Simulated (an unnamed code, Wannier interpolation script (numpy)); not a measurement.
**1 ML V on Pt(111), fcc site, 2 substrate layers: anomalous Hall and Nernst conductivities from Wannier functions**

How large a transverse current does the Berry curvature of 1 ML V on Pt(111), fcc site, 2 substrate layers drive, and how does it follow the filling?

Program: the unnamed code. Level of theory: PBE, plane waves, spinors with spin–orbit coupling; Wannier interpolation. Results are calculated unless marked as measured.

## Step 1: Set-up

The cell holds 3 atoms: 2 Pt and 1 V. Cell: a = 2.773 Å, b = 2.773 Å, c = 18.471 Å, α = 90.0°, β = 90.0°, γ = 120.0°. pseudomorphic film on a typed substrate lattice, hard-sphere layer spacings, unrelaxed, 14 A of vacuum. Vacuum lies along c.

 

## Step 2: SCF on spinors

Anomalous and spin Hall currents need spin–orbit coupling here, so the states are spinors from the start. The run fixes the density and the energy scale for the windows of the Wannier step. With the coupling on, the direction of the moments lowers the symmetry and decides which components may be finite. A path through the zone is solved too, as a test for the model.

Starting order: parallel moments, majority spin along (0.00, 0.00, 1.00).

Contents of input.yaml:

```yaml
crystal:
  lattice:
    - [2.773131, 0.0, 0.0]
    - [-1.386566, 2.401602, 0.0]
    - [0.0, 0.0, 18.471228]
  atoms:
    - { symbol: Pt, position: [0.0, 0.0, 0.378968], spin: 0.6, spin_axis: [0.0, 0.0, 1.0] }
    - { symbol: Pt, position: [0.666667, 0.333333, 0.50155], spin: 0.6, spin_axis: [0.0, 0.0, 1.0] }
    - { symbol: V, position: [0.333333, 0.666667, 0.621032], spin: 1.5, spin_axis: [0.0, 0.0, 1.0] }
kpoints:
  mp_grid: { grid: [7, 7, 1] }
  band_path:
    path:
      - [0.0, 0.0, 0.0]
      - [0.4999999692, -7.91e-08, 0.0]
      - [0.3333333128, 0.3333332748, 0.0]
      - [0.0, 0.0, 0.0]
    npoints: 15
scf:
  occupations: { method: fermi_dirac, width: 0.05 }
  n_extra_bands: 31
  max_iter: 120
  lower_state_search: "off"
hamiltonian:
  xc: pbe
  pseudopotentials: { kind: nc_fr }
magnetization:
  noncollinear: true
  spin_orbit: true
basis:
  ecutwfc: 800.0
output:
  write_bands: true
  eigenvalues: true
checkpoint:
  write: ck
```

Run with:

```
$ dft run input.yaml --threads 4 --pin off --max-ram 10240MiB --backend cpu --events-out ev --progress --plain --runs-dir out
```

Numbers of over 12 decimals in the logs are rounded to 6 here.

The program printed:

```text
Warning: the atoms were moved onto the symmetric positions of the space group found under crystal.symmetry.tolerance 1.0e-5 (fractional; no operation is sought that the atoms, as they stand in a round, miss by more than twice it, and no atom is moved by as much as it), and the run uses the moved positions. Before a round's move an operation carried an atom to 2.77e-6 Å from where it should land, the largest such dist [...]
Warning: basis.ecutwfc = 800 eV is below the records' recommended 1142.878222 eV, and the density's cutoff is lower with it unless basis.ecutrho_ratio is high enough to keep the records' density cutoff: compare with a run at a higher cutoff
scf.n_extra_bands = 31 over 49 filled bands (N_el = 49.0): the run solves 80 bands
Engine: dft, aarch64-unknown-linux-gnu
Pseudopotentials: kind: nc_fr
Pseudopotential: Pt, nc_fr, valence charge 18, recommended cutoff 1142.878222 eV (normal), Pt.nc_fr.paw (PseudoDojo's, or run here from an input of PseudoDojo's: the run reads no file of this project's for it)
Pseudopotential: V, nc_fr, valence charge 13, recommended cutoff 1142.878222 eV (normal), V.nc_fr.paw (PseudoDojo's, or run here from an input of PseudoDojo's: the run reads no file of this project's for it)
Functional definition: PBE
  parameter kappa = 0.804
  parameter beta = 0.066725
  exchange = pbe_x(kappa = kappa, mu = beta*pi^2/3)
  correlation = pbe_c(beta = beta)
Crystal: 3 atoms, lattice volume = 123.018 Å³
Basis set: ecut = 800 eV, 6301 PW (Γ)
Bands: 80, of which v1, the nominal top of the filled ones, is band 49 counted from 1 (48 counted from 0)
Symmetry: 3 space group operations + 3 with time reversal
Magnetic group: BNS 156.51 (UNI 1281), of the structure as read, at distance tolerance 5.0e-5 Å
k-points: 12 of 49 (time reversal used)
Projection manifold: j_resolved (fully-relativistic pseudo-atomic orbitals)
Non-local potential: Pt, projectors of the file, l = 0: 2, l = 1: 4, l = 2: 4, l = 3: 4
Non-local potential: V, projectors of the file, l = 0: 2, l = 1: 4, l = 2: 4
Initial density: superposition of atomic densities (neutral atoms: chi_scale 0, normalization atom)
Starting moments: Σ|m| = 2.7 μB on 3 of 3 sites
Initial wavefunctions: pseudopotential atomic-orbital guess
Functional: x = pbe(κ = 0.804, μ = 0.219515), c = pbe(β = 0.066725)
SCF iter   1: F=—  HF=-9130.483708 eV  |F-HF|=—  |Δ(HF+E_count)|=         —  Δρ=1.73e-1  dr2=2.81e2  dr2_m=4.14e-1  ethr=3.10e-3  |M|=1.52e0 ∫|m|=1.56e0 μB  |m|>n=1.2e-1 m-floor=1.2e-1 τ_xc=0.0e0 mc-row=1.2e-1  β_m=0.30  ⟨swp⟩=12.2  Hψ=6809  notcnv=0  defer=152
preconditioner: auto → none  [metal: Δε(μ)=0.017 eV  Ē_g=10.033 eV  σ=0.050 eV  W_gap=0.08  n_scr=12 (ndim 8)  ℏωp=16.7 eV  f_vac=0.549  D(μ)=6.43/eV (n_scr^D=72)  sad-step TF]
SCF iter   2: F=—  HF=-9129.029151 eV  |F-HF|=—  |Δ(HF+E_count)|=    1.45e0  Δρ=1.26e-1  dr2=8.59e1  dr2_m=9.59e-1  ethr=3.10e-3  |M|=8.64e-1 ∫|m|=8.72e-1 μB  |m|>n=9.5e-2 m-floor=9.6e-2 τ_xc=2.1e-3 mc-row=9.6e-2 uncertified=4  β_m=0.30  ⟨swp⟩=3.9  Hψ=2348  notcnv=0  defer=214
SCF iter   3: F=—  HF=-9126.301120 eV  |F-HF|=—  |Δ(HF+E_count)|=    2.73e0  Δρ=6.37e-2  dr2=3.23e1  dr2_m=2.30e-1  ethr=3.10e-3  |M|=1.30e0 ∫|m|=1.32e0 μB  |m|>n=9.5e-2 m-floor=9.6e-2 τ_xc=1.4e-3 mc-row=9.6e-2 uncertified=4  β_m=0.30  ⟨swp⟩=3.8  Hψ=1870  notcnv=0  defer=242
SCF iter   4: F=—  HF=-9128.462962 eV  |F-HF|=—  |Δ(HF+E_count)|=    2.16e0  Δρ=1.23e-1  dr2=2.04e2  dr2_m=1.14e-1  ethr=3.10e-3  |M|=9.43e-1 ∫|m|=9.88e-1 μB  |m|>n=9.1e-2 m-floor=9.1e-2 τ_xc=1.5e-3 mc-row=9.1e-2 uncertified=1  β_m=0.30  ⟨swp⟩=3.3  Hψ=1666  notcnv=0  defer=250
SCF iter   5: F=—  HF=-9125.551944 eV  |F-HF|=—  |Δ(HF+E_count)|=    2.91e0  Δρ=2.24e-2  dr2=1.66e0  dr2_m=9.64e-2  ethr=3.10e-3  |M|=8.49e-1 ∫|m|=9.66e-1 μB  |m|>n=7.9e-2 m-floor=8.0e-2 τ_xc=1.8e-3 mc-row=8.0e-2 uncertified=29  β_m=0.30  ⟨swp⟩=3.0  Hψ=1582  notcnv=0  defer=228
SCF iter   6: F=—  HF=-9125.451810 eV  |F-HF|=—  |Δ(HF+E_count)|=   1.00e-1  Δρ=1.54e-2  dr2=1.08e-1  dr2_m=6.67e-2  ethr=3.10e-3  |M|=7.87e-1 ∫|m|=9.14e-1 μB  |m|>n=6.5e-2 m-floor=6.7e-2 τ_xc=2.1e-3 mc-row=6.7e-2 uncertified=57  β_m=0.30  ⟨swp⟩=1.1  Hψ=1105  notcnv=0  defer=228
SCF iter   7: F=—  HF=-9125.489874 eV  |F-HF|=—  |Δ(HF+E_count)|=   3.81e-2  Δρ=1.49e-2  dr2=2.18e0  dr2_m=2.16e-2  ethr=2.20e-4  |M|=9.51e-1 ∫|m|=1.05e0 μB  |m|>n=1.9e-2 m-floor=2.0e-2 τ_xc=2.3e-3 mc-row=2.0e-2 uncertified=289  β_m=0.30  ⟨swp⟩=3.2  Hψ=1321  notcnv=0  defer=234
SCF iter   8: F=—  HF=-9125.477189 eV  |F-HF|=—  |Δ(HF+E_count)|=   1.27e-2  Δρ=1.27e-2  dr2=1.82e0  dr2_m=4.56e-2  ethr=2.20e-4  |M|=6.31e-1 ∫|m|=8.23e-1 μB  |m|>n=3.0e-3 m-floor=3.7e-3 τ_xc=2.5e-3 mc-row=3.7e-3 uncertified=735  β_m=0.30  ⟨swp⟩=2.2  Hψ=1232  notcnv=0  defer=235
SCF iter   9: F=—  HF=-9125.454386 eV  |F-HF|=—  |Δ(HF+E_count)|=   2.28e-2  Δρ=7.43e-3  dr2=6.32e-3  dr2_m=1.56e-2  ethr=2.20e-4  |M|=7.22e-1 ∫|m|=8.74e-1 μB  |m|>n=2.6e-3 m-floor=2.6e-3 τ_xc=2.5e-3 mc-row=2.6e-3 uncertified=354  β_m=0.30  ⟨swp⟩=2.1  Hψ=806  notcnv=0  defer=235
SCF iter  10: F=—  HF=-9125.457527 eV  |F-HF|=—  |Δ(HF+E_count)|=   3.14e-3  Δρ=6.21e-3  dr2=5.24e-3  dr2_m=1.09e-2  ethr=1.29e-5  |M|=7.00e-1 ∫|m|=8.57e-1 μB  |m|>n=0.0e0 m-floor=0.0e0 τ_xc=2.7e-3 mc-row=0.0e0 uncertified=2894  β_m=0.30  ⟨swp⟩=2.2  Hψ=1311  notcnv=0  defer=235
[...]
spin-set hold released at iteration 10 (site moments contracting): the magnetisation degrees of freedom join the quasi-Newton model from the next iteration; the mixer history was flushed
[...]
SCF iter  27: F=—  HF=-9125.471323 eV  |F-HF|=—  |Δ(HF+E_count)|=   4.67e-6  Δρ=8.25e-5  dr2=4.81e-5  dr2_m=5.47e-7  ethr=2.98e-8  |M|=3.38e-1 ∫|m|=4.18e-1 μB  |m|>n=0.0e0 m-floor=0.0e0 τ_xc=1.3e-3 mc-row=0.0e0 uncertified=45  β_m=0.26  ⟨swp⟩=2.6  Hψ=969  notcnv=0  defer=239  recentre
SCF iter  28: F=—  HF=-9125.471321 eV  |F-HF|=—  |Δ(HF+E_count)|=   2.00e-6  Δρ=5.27e-5  dr2=2.30e-6  dr2_m=8.04e-7  ethr=2.98e-8  |M|=3.36e-1 ∫|m|=4.16e-1 μB  |m|>n=0.0e0 m-floor=0.0e0 τ_xc=1.3e-3 mc-row=0.0e0 uncertified=45  β_m=0.35  ⟨swp⟩=2.0  Hψ=964  notcnv=0  defer=239
SCF iter  29: F=—  HF=-9125.471321 eV  |F-HF|=—  |Δ(HF+E_count)|=   6.29e-7  Δρ=1.59e-5  dr2=9.59e-7  dr2_m=7.70e-8  ethr=4.68e-9  |M|=3.37e-1 ∫|m|=4.17e-1 μB  |m|>n=0.0e0 m-floor=0.0e0 τ_xc=1.3e-3 mc-row=0.0e0 uncertified=61  β_m=0.32  ⟨swp⟩=2.2  Hψ=965  notcnv=0  defer=239
SCF iter  30: F=—  HF=-9125.471321 eV  |F-HF|=—  |Δ(HF+E_count)|=   3.60e-8  Δρ=8.86e-6  dr2=4.49e-7  dr2_m=2.54e-8  ethr=1.96e-9  |M|=3.37e-1 ∫|m|=4.17e-1 μB  |m|>n=0.0e0 m-floor=0.0e0 τ_xc=1.3e-3 mc-row=0.0e0 uncertified=51  β_m=0.32  ⟨swp⟩=1.5  Hψ=800  notcnv=0  defer=239
SCF iter  31: F=—  HF=-9125.471321 eV  |F-HF|=—  |Δ(HF+E_count)|=   2.15e-8  Δρ=6.27e-6  dr2=1.47e-7  dr2_m=1.28e-8  ethr=9.16e-10  |M|=3.37e-1 ∫|m|=4.17e-1 μB  |m|>n=0.0e0 m-floor=0.0e0 τ_xc=1.3e-3 mc-row=0.0e0 uncertified=45  β_m=0.56  ⟨swp⟩=1.8  Hψ=802  notcnv=0  defer=239
iter 32 did not close the SCF: its close was put off for a magnetic moment that had not settled (scf_convergence_deferred on its scf_iter line)
SCF iter  32: F=-9125.471321 eV  HF=-9125.471321 eV  |F-HF|=2.08e-9  |Δ(HF+E_count)|=   2.09e-8  Δρ=2.47e-6  dr2=3.97e-9  dr2_m=2.05e-9  ethr=2.04e-10  |M|=3.37e-1 ∫|m|=4.17e-1 μB  |m|>n=0.0e0 m-floor=0.0e0 τ_xc=1.3e-3 mc-row=0.0e0 uncertified=51  β_m=0.60  ⟨swp⟩=17.0  Hψ=5272  notcnv=0
iter 33 did not close the SCF: its close was put off for a magnetic moment that had not settled (scf_convergence_deferred on its scf_iter line)
SCF iter  33: F=-9125.471321 eV  HF=-9125.471321 eV  |F-HF|=3.12e-9  |Δ(HF+E_count)|=   3.65e-9  Δρ=9.46e-7  dr2=3.74e-9  dr2_m=2.99e-10  ethr=8.10e-12  |M|=3.37e-1 ∫|m|=4.17e-1 μB  |m|>n=0.0e0 m-floor=0.0e0 τ_xc=1.3e-3 mc-row=0.0e0 uncertified=51  β_m=0.48  ⟨swp⟩=4.0  Hψ=3359  notcnv=0
SCF iter  34: F=-9125.471321 eV  HF=-9125.471321 eV  |F-HF|=8.08e-10  |Δ(HF+E_count)|=  9.46e-11  Δρ=4.90e-7  dr2=9.04e-10  dr2_m=6.73e-11  ethr=7.63e-12  |M|=3.37e-1 ∫|m|=4.17e-1 μB  |m|>n=0.0e0 m-floor=0.0e0 τ_xc=1.3e-3 mc-row=0.0e0 uncertified=51  ⟨swp⟩=3.2  Hψ=2699  notcnv=0
SCF 1 converged in 34 iterations: F = -9125.471321 eV  dr2 = 9.04e-10
NSCF: frozen V_eff on 46 k-points
SCF converged after 34 iterations
Magnetization: |M| = 0.3372 μB,  M = (+0.0000, +0.0000, +0.3372) μB
Absolute magnetization: 0.4172 μB (∫|m|)
  site 0: m = (+0.0000, +0.0000, -0.0076) μB, |m| = 0.0076 μB  (R = 1.14 Å)
  site 1: m = (+0.0000, +0.0000, -0.0188) μB, |m| = 0.0188 μB  (R = 1.12 Å)
  site 2: m = (+0.0000, +0.0000, +0.2497) μB, |m| = 0.2497 μB  (R = 1.12 Å)
Free energy (F): -9125.471321 eV
Harris-Foulkes:  -9125.471321 eV  (|F-HF|=8.08e-10)
Internal energy: -9125.444823 eV  (E = F + TS)
E sigma→0 (E₀):  -9125.458072 eV
Entropy (-TS):   -0.026498 eV (-8.833 meV/atom)
Fermi energy:    4.417796 eV
--- Per-component energies (eV) ---
  E_band       = -1254.368229
  E_kinetic    = 2857.163865
  E_local      = -49421.737538  (includes V_loc(G=0)·N_el)
  E_nonlocal   = 440.621924
  E_hartree    = 23053.724749
  E_xc         = -1605.748231
  E_vxc        = -1237.865562  (∫ρ·V_xc dr)
  E_ewald      = 15550.530408
  E_smearing   = -0.026498  (= −TS)
  E_closure    = -0.000000  (closes the sum)
  Σ components = -9125.471321   (vs F -9125.471321, Δ=0.00e0)
--- Band table (eV; the first three rows and the last of 12) ---
  k-point 0: bands = [... 45 lower, 2.9649, 3.7435, 3.7831, 4.0198, 4.2854, 4.2949, 4.3245, 4.8704, ... 27 higher]
  k-point 1: bands = [... 45 lower, 3.0751, 3.3807, 3.5215, 4.0549, 4.0659, 4.1711, 4.5496, 4.6059, ... 27 higher]
  k-point 2: bands = [... 45 lower, 3.4920, 3.5894, 3.7499, 4.0259, 4.1091, 4.1779, 4.3741, 5.0211, ... 27 higher]
  k-point 11: bands = [... 45 lower, 4.0291, 4.1708, 4.3070, 4.9111, 5.0810, 5.1365, 5.3241, 5.7371, ... 27 higher]
```

Wall time 2 min (4 threads of Arm Neoverse V1, shared host); peak memory 1.9 GiB.

Read from the output:

```yaml
fermi_energy: 4.418 eV
magnetization: 0.3372 μB
```

Spin moment about the atom, smooth weight 0.5 Å wide by atom:

```
atom  x (μB)  y (μB)  z (μB)   size
 Pt1   0.000   0.000  -0.007  0.007
 Pt2   0.000   0.000  -0.015  0.015
  V3   0.000   0.000   0.239  0.239
```

The largest moment ends at 0.24 μB, far under the largest typed one.

The cutoff lies under the one recommended for these potentials, to save time; total energies need not be converged at it.

## Step 3: Wannier functions

Hall sums need up to millions of k-points, far too many to solve directly. Wannier functions carry the Hamiltonian from a coarse mesh to any point. States in the frozen window are kept exactly on the mesh, and the wide outer window gives the s and p orbitals states to project on.

Trial orbitals: Pt 6s, Pt 6p, Pt 5d, V 4s, V 4p and V 3d (54 spinor functions). The windows are counted from the Fermi energy of the run before: outer to 38.0 eV above it, frozen to 2.0 eV.

input.yaml, the sections that differ from step 2:

```yaml
kpoints:
  mp_grid: { grid: [7, 7, 1] }
checkpoint:
  read: ck
  post_process_only: true
output:
  wannier:
    kmesh: [5, 5, 1]
    projections:
      - { species: Pt, l: s, shell: 6 }
      - { species: Pt, l: p, shell: 6 }
      - { species: Pt, l: d, shell: 5 }
      - { species: V, l: s, shell: 4 }
      - { species: V, l: p, shell: 4 }
      - { species: V, l: d, shell: 3 }
    seedname: w
    disentanglement: { window: [-4.88, 42.42], frozen_window: [-4.88, 6.42] }
# crystal, scf, hamiltonian, magnetization, basis: as in step 2
```

The program printed:

```text
[...]
Pt: the file doesn't list 6p, so it is added from the neutral free atom
V: the file doesn't list 4p, so it is added from the neutral free atom
[...]
Crystal: 3 atoms, lattice volume = 123.018 Å³
Basis set: ecut = 800 eV, 6301 PW (Γ)
Bands: 80, of which v1, the nominal top of the filled ones, is band 49 counted from 1 (48 counted from 0)
Symmetry: 3 space group operations + 3 with time reversal
[...]
k-points: 12 of 49 (time reversal used)
Projection manifold: j_resolved (fully-relativistic pseudo-atomic orbitals)
[...]
Stability of the state it starts from, as read at its close in the noncollinear treatment: not read negative (Ritz values of 1 − χ₀K, real part plus size of imaginary part, from 0.38 to 0.40, by its mixing steps under the symmetry group of the SCF that read it)
Starting moments: Σ|m| = 2.7 μB on 3 of 3 sites; this step starts from the density that it was given
[...]
NSCF: frozen V_eff on 12 k-points
SCF 1: post-processed at a frozen density
[...]
the Wannier pass solved 9 of the 25 points of its mesh, and has the states at the others by symmetry: states obtained by the crystal's operations at points that were solved too leave a residual of 3.66e-13 eV (read by the count's bands and the next), within 1.11e-5 eV
[...]
post-processed at a frozen density (a non-self-consistent diagonalisation pass)
Frozen density: held to its close (this run's Kohn–Sham map moves it by 1.006 times the closing residual that it is held to, a close tighter than 2.5e-8 e/Å³ being held as that figure; up to 4 times is held)
Magnetization: |M| = 0.3372 μB,  M = (+0.0000, +0.0000, +0.3372) μB
Absolute magnetization: 0.4172 μB (∫|m|)
  site 0: m = (+0.0000, +0.0000, -0.0076) μB, |m| = 0.0076 μB  (R = 1.14 Å)
  site 1: m = (+0.0000, -0.0000, -0.0188) μB, |m| = 0.0188 μB  (R = 1.12 Å)
  site 2: m = (+0.0000, +0.0000, +0.2497) μB, |m| = 0.2497 μB  (R = 1.12 Å)
Free energy (F): -9125.471321 eV
[...]
Internal energy: -9125.444823 eV  (E = F + TS)
E sigma→0 (E₀):  -9125.458072 eV
Entropy (-TS):   -0.026498 eV (-8.833 meV/atom)
Fermi energy:    4.417796 eV
[...]
--- Band table (eV; the first three rows and the last of 12) ---
  k-point 0: bands = [... 45 lower, 2.9649, 3.7435, 3.7831, 4.0198, 4.2854, 4.2949, 4.3245, 4.8704, ... 27 higher]
  k-point 1: bands = [... 45 lower, 3.0751, 3.3807, 3.5215, 4.0549, 4.0659, 4.1711, 4.5496, 4.6059, ... 27 higher]
  k-point 2: bands = [... 45 lower, 3.4920, 3.5894, 3.7499, 4.0259, 4.1091, 4.1779, 4.3741, 5.0211, ... 27 higher]
  k-point 11: bands = [... 45 lower, 4.0291, 4.1708, 4.3070, 4.9111, 5.0810, 5.1365, 5.3241, 5.7371, ... 27 higher]
```

Run time: 7.5 min. Hardware: 4 threads; peak memory 4.7 GiB.

The run wrote the overlaps, projections and energies for the next step.

(Part 1 of 2 ends here.)

[Logs and program files are shortened in this print: banners, set-up blocks, solver, clock and traceback lines can be left out without a mark of their own.]

[Logs are printed without paths, hosts, clocks, repeated set-up lines and the standing remarks that a program may print on its own settings, such as how far it seeks lower states.]

[Hosts, paths, dates, database ids (printed as entryN), source tags and the programs' standing remarks are cut or masked in the printed files.]

[Where a cell is said to come from a database of computed structures, the database is the Materials Project.]

[Lattice constants of own cells that a recipe calls measured were typed without a cited source.]
